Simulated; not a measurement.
# Residual resistivity of an alloy: Cr(100) with 4 layers of random Cr-Zn, 2x2, part 2 of 2

How strongly does chemical disorder scatter in Cr(100) with 4 layers of random Cr-Zn, 2x2?

unnamed code; plane-wave DFT, PBE, PAW files; ballistic transport by layer matching (Landauer), zero bias; PAW set soft_1.

So far. Step 3 (With 8 alloy layers): Over the solved energies the transmission per spin lies between 1.63 and 1.72, out of 5.22 channels of the lead on average (up to 5.47).

## 4. With 12 alloy layers

In 12 layers a share of 0.125 of the sites is given to Zn at random. A fresh draw is used; the growth of the resistance with length is what counts.

System of this step: Cr(100) with 12 layers of random Cr-Zn, 2x2. The cell holds 88 atoms: 82 Cr and 6 Zn. Its edges and angles: a = 5.768 Å, b = 5.768 Å, c = 31.723 Å, α = 90.0°, β = 90.0°, γ = 90.0°. It derives from Cr. Regions: lead, 40 atoms (40 Cr); scattering region, 48 atoms (42 Cr and 6 Zn). The structure is stacked along c, and the current runs across the ab planes.

File input.yaml:

```yaml
crystal:
  lattice:
    - [5.7678, 0.0, 0.0]
    - [0.0, 5.7678, 0.0]
    - [0.0, 0.0, 31.7229]
  atoms:
    - { symbol: Cr, position: [0.0, 0.0, 0.0227272727] }
    - { symbol: Cr, position: [0.0, 0.5, 0.0227272727] }
    - { symbol: Cr, position: [0.5, 0.0, 0.0227272727] }
    - { symbol: Cr, position: [0.5, 0.5, 0.0227272727] }
    - { symbol: Cr, position: [0.25, 0.25, 0.0681818182] }
    - { symbol: Cr, position: [0.25, 0.75, 0.0681818182] }
    - { symbol: Cr, position: [0.75, 0.25, 0.0681818182] }
    - { symbol: Cr, position: [0.75, 0.75, 0.0681818182] }
    - { symbol: Cr, position: [0.0, 0.0, 0.1136363636] }
    - { symbol: Cr, position: [0.0, 0.5, 0.1136363636] }
    - { symbol: Cr, position: [0.5, 0.0, 0.1136363636] }
    - { symbol: Cr, position: [0.5, 0.5, 0.1136363636] }
    - { symbol: Cr, position: [0.25, 0.25, 0.1590909091] }
    - { symbol: Cr, position: [0.25, 0.75, 0.1590909091] }
    - { symbol: Cr, position: [0.75, 0.25, 0.1590909091] }
    - { symbol: Cr, position: [0.75, 0.75, 0.1590909091] }
    - { symbol: Cr, position: [0.0, 0.0, 0.2045454545] }
    - { symbol: Cr, position: [0.0, 0.5, 0.2045454545] }
    - { symbol: Cr, position: [0.5, 0.0, 0.2045454545] }
    - { symbol: Cr, position: [0.5, 0.5, 0.2045454545] }
    - { symbol: Cr, position: [0.25, 0.25, 0.25] }
    - { symbol: Cr, position: [0.25, 0.75, 0.25] }
    - { symbol: Cr, position: [0.75, 0.25, 0.25] }
    - { symbol: Cr, position: [0.75, 0.75, 0.25] }
    - { symbol: Cr, position: [0.0, 0.0, 0.2954545455] }
    - { symbol: Cr, position: [0.0, 0.5, 0.2954545455] }
    - { symbol: Cr, position: [0.5, 0.0, 0.2954545455] }
    - { symbol: Cr, position: [0.5, 0.5, 0.2954545455] }
    - { symbol: Cr, position: [0.25, 0.25, 0.3409090909] }
    - { symbol: Cr, position: [0.25, 0.75, 0.3409090909] }
    - { symbol: Cr, position: [0.75, 0.25, 0.3409090909] }
    - { symbol: Cr, position: [0.75, 0.75, 0.3409090909] }
    - { symbol: Cr, position: [0.0, 0.0, 0.3863636364] }
    - { symbol: Zn, position: [0.0, 0.5, 0.3863636364] }
    - { symbol: Cr, position: [0.5, 0.0, 0.3863636364] }
    - { symbol: Cr, position: [0.5, 0.5, 0.3863636364] }
    - { symbol: Cr, position: [0.25, 0.25, 0.4318181818] }
    - { symbol: Cr, position: [0.25, 0.75, 0.4318181818] }
    - { symbol: Cr, position: [0.75, 0.25, 0.4318181818] }
    - { symbol: Zn, position: [0.75, 0.75, 0.4318181818] }
    - { symbol: Cr, position: [0.0, 0.0, 0.4772727273] }
    - { symbol: Cr, position: [0.0, 0.5, 0.4772727273] }
    - { symbol: Zn, position: [0.5, 0.0, 0.4772727273] }
    - { symbol: Cr, position: [0.5, 0.5, 0.4772727273] }
    - { symbol: Cr, position: [0.25, 0.25, 0.5227272727] }
    - { symbol: Zn, position: [0.25, 0.75, 0.5227272727] }
    - { symbol: Cr, position: [0.75, 0.25, 0.5227272727] }
    - { symbol: Cr, position: [0.75, 0.75, 0.5227272727] }
    - { symbol: Cr, position: [0.0, 0.0, 0.5681818182] }
    - { symbol: Cr, position: [0.0, 0.5, 0.5681818182] }
    - { symbol: Zn, position: [0.5, 0.0, 0.5681818182] }
    - { symbol: Cr, position: [0.5, 0.5, 0.5681818182] }
    - { symbol: Cr, position: [0.25, 0.25, 0.6136363636] }
    - { symbol: Cr, position: [0.25, 0.75, 0.6136363636] }
    - { symbol: Cr, position: [0.75, 0.25, 0.6136363636] }
    - { symbol: Cr, position: [0.75, 0.75, 0.6136363636] }
    - { symbol: Cr, position: [0.0, 0.0, 0.6590909091] }
    - { symbol: Zn, position: [0.0, 0.5, 0.6590909091] }
    - { symbol: Cr, position: [0.5, 0.0, 0.6590909091] }
    - { symbol: Cr, position: [0.5, 0.5, 0.6590909091] }
    - { symbol: Cr, position: [0.25, 0.25, 0.7045454545] }
    - { symbol: Cr, position: [0.25, 0.75, 0.7045454545] }
    - { symbol: Cr, position: [0.75, 0.25, 0.7045454545] }
    - { symbol: Cr, position: [0.75, 0.75, 0.7045454545] }
    - { symbol: Cr, position: [0.0, 0.0, 0.75] }
    - { symbol: Cr, position: [0.0, 0.5, 0.75] }
    - { symbol: Cr, position: [0.5, 0.0, 0.75] }
    - { symbol: Cr, position: [0.5, 0.5, 0.75] }
    - { symbol: Cr, position: [0.25, 0.25, 0.7954545455] }
    - { symbol: Cr, position: [0.25, 0.75, 0.7954545455] }
    - { symbol: Cr, position: [0.75, 0.25, 0.7954545455] }
    - { symbol: Cr, position: [0.75, 0.75, 0.7954545455] }
    - { symbol: Cr, position: [0.0, 0.0, 0.8409090909] }
    - { symbol: Cr, position: [0.0, 0.5, 0.8409090909] }
    - { symbol: Cr, position: [0.5, 0.0, 0.8409090909] }
    - { symbol: Cr, position: [0.5, 0.5, 0.8409090909] }
    - { symbol: Cr, position: [0.25, 0.25, 0.8863636364] }
    - { symbol: Cr, position: [0.25, 0.75, 0.8863636364] }
    - { symbol: Cr, position: [0.75, 0.25, 0.8863636364] }
    - { symbol: Cr, position: [0.75, 0.75, 0.8863636364] }
    - { symbol: Cr, position: [0.0, 0.0, 0.9318181818] }
    - { symbol: Cr, position: [0.0, 0.5, 0.9318181818] }
    - { symbol: Cr, position: [0.5, 0.0, 0.9318181818] }
    - { symbol: Cr, position: [0.5, 0.5, 0.9318181818] }
    - { symbol: Cr, position: [0.25, 0.25, 0.9772727273] }
    - { symbol: Cr, position: [0.25, 0.75, 0.9772727273] }
    - { symbol: Cr, position: [0.75, 0.25, 0.9772727273] }
    - { symbol: Cr, position: [0.75, 0.75, 0.9772727273] }
kpoints:
  mp_grid: { grid: [4, 4, 1] }
hamiltonian:
  xc: pbe
  pseudopotentials: { kind: paw, paw: { folder: soft_1 } }
scf:
  occupations: { method: fermi_dirac, width: 0.1 }
output:
  transmission: { leads: [[0, 4]], kmesh: [8, 8], e_range: [-0.05, 0.05], de: 0.05 }
  write_potential: true
  write_density: true
  volumetric_format: npy
```

Command:

```
$ dft run input.yaml --threads 4 --pin off --max-ram 15360MiB --backend cpu --events-out ev --progress --plain --runs-dir out
```

Numbers of over 12 decimals in the logs are rounded to 6 here.

Output:

```text
[...]
Crystal: 88 atoms, lattice volume = 1055.342 Å³
Basis set: ecut = 420 eV, 20751 PW (Γ)
Bands: 732, of which v1, the nominal top of the filled ones, is band 610 counted from 1 (609 counted from 0)
Symmetry: 1 space group operations
[...]
k-points: 10 of 16 (time reversal used)
[...]
SCF iter   1: F=—  HF=-297024.793828 eV  |F-HF|=—  |Δ(HF+E_count)|=         —  Δρ=2.41e-1  dr2=5.14e2  ethr=3.10e-3  ⟨swp⟩=4.7  Hψ=24094  notcnv=0
[...]
SCF iter  14: F=-296883.024825 eV  HF=-296883.024825 eV  |F-HF|=7.99e-8  |Δ(HF+E_count)|=   1.21e-7  Δρ=2.46e-6  dr2=8.05e-8  ethr=8.20e-12  ⟨swp⟩=6.7  Hψ=21394  notcnv=0
SCF 1 converged in 14 iterations: F = -296883.024825 eV  dr2 = 8.05e-8
[...]
transmission: 156 of 1496 steps passed
transmission: 306 of 1496 steps passed
[...]
transmission: 1496 of 1496 steps passed
SCF converged after 14 iterations
Free energy (F): -296883.024825 eV
[...]
Internal energy: -296880.655484 eV  (E = F + TS)
E sigma→0 (E₀):  -296881.840154 eV
Entropy (-TS):   -2.369341 eV (-26.924 meV/atom)
Fermi energy:    18.249695 eV
[...]
--- Band table (eV; the first three rows and the last of 10) ---
  k-point 0: bands = [... 606 lower, 18.1610, 18.1942, 18.2379, 18.2826, 18.3007, 18.3453, 18.3636, 18.3778, ... 118 higher]
  k-point 1: bands = [... 606 lower, 18.1862, 18.2071, 18.2425, 18.2504, 18.2605, 18.2677, 18.2815, 18.2926, ... 118 higher]
  k-point 2: bands = [... 606 lower, 18.2177, 18.2297, 18.2589, 18.2721, 18.3465, 18.3774, 18.4010, 18.4921, ... 118 higher]
  k-point 9: bands = [... 606 lower, 17.9439, 18.0098, 18.1140, 18.2416, 18.2457, 18.3182, 18.3757, 18.4315, ... 118 higher]
--- Transmission ---
  basis      : 293 plane waves across, 44 finite elements along
  points     : 34, standing for a mesh of 8 x 8
[...]
channels       : 5.468750e0 a spin
[...]
slowest decay  : 0.0264 /Å at (0.5000, 0.3750)
  junction   : crystal 0 to crystal 0, 0.74 to 31.02 Å
    transmission   : 1.698902e0 a spin
[...]
```

Wall time 29 min (4 threads of Arm Neoverse V1, shared host); peak memory 6.8 GiB; 1.7 h of CPU time.

Numbers from this step:

```
free energy                                   : -296883.0248 eV
energy at zero smearing                       : -296881.8402 eV
Fermi energy                                  : 18.25 eV
transmission per spin nearest the Fermi level : 1.699
step of the lead's potential                  : 1.9 meV
```

Per spin. The transmission, zone mean by energy, zero at the Fermi level:

| energy (eV) | transmission, zone mean |
| --- | --- |
| -0.0500 | 1.61 |
| 0.0000 | 1.70 |
| 0.0500 | 1.60 |

Over the solved energies the transmission per spin lies between 1.60 and 1.70, out of 5.20 channels of the lead on average (up to 5.47).

## 5. Resistance against length

This step: plane-wave DFT, PBE, PAW files; ballistic transport by layer matching (Landauer), zero bias; residual resistivity from the slope of the area resistance, atoms on the host's lattice; PAW set soft_1.

This step gave:

```
resistivity           : 50.59 µΩ cm
intercept             : 1.010 fΩ m²
scatter about the fit : 0.1183 fΩ m²
```

Resistance, by row:

```csv
run,length (Å),T,channels N,RA (fΩ m²)
n4,5.768,2.101,5.198,1.218
n8,11.54,1.662,5.219,1.76
n12,17.3,1.634,5.198,1.801
```

Table of area resistance by length of the alloy:

```csv
length of the alloy (Å),area resistance (fΩ m²)
5.77,1.22
11.54,1.76
17.30,1.80
```

The area resistance goes from 1.2 to 1.8 fΩ m² between 5.8 and 17.3 Å, a slope of 51 µΩ cm.

By hand from the end points: (1.801 − 1.218) fΩ m² / (17.30 − 5.77) Å = 51 µΩ cm, since 1 fΩ m² per Å is 1000 µΩ cm.

## 6. Summary of results

| Item | Value |
| --- | --- |
| resistivity from the slope | 50.6 µΩ cm |
| area resistance over 5.77 Å | 1.22 fΩ m² |
| area resistance over 11.5 Å | 1.76 fΩ m² |
| area resistance over 17.3 Å | 1.80 fΩ m² |

The slope gives 51 µΩ cm. The points scatter by 0.12 fΩ m² about the line, with one random draw a length in a 2x2 cell, so the slope is a rough value. Read with a model of isotropic scattering on a spherical Fermi surface and the lead's 1.2×10¹⁵ S/m², this slope means a mean free path near 13 Å; over these lengths the model's slope is within 3 % of its bulk resistivity. The draw over the shortest length came out nearly ordered, with 32 symmetry operations, so that point is a poor sample of a random alloy. The atoms sit on the host's lattice, so scattering by size misfit is left out. The runs have no spin polarisation, although Cr can order magnetically, which would change the channels.

[Logs are printed without paths, hosts, clocks, repeated set-up lines and the standing remarks that a program may print on its own settings, such as how far it seeks lower states.]

[Hosts, paths, dates, database ids (printed as entryN), source tags and the programs' standing remarks are cut or masked in the printed files.]
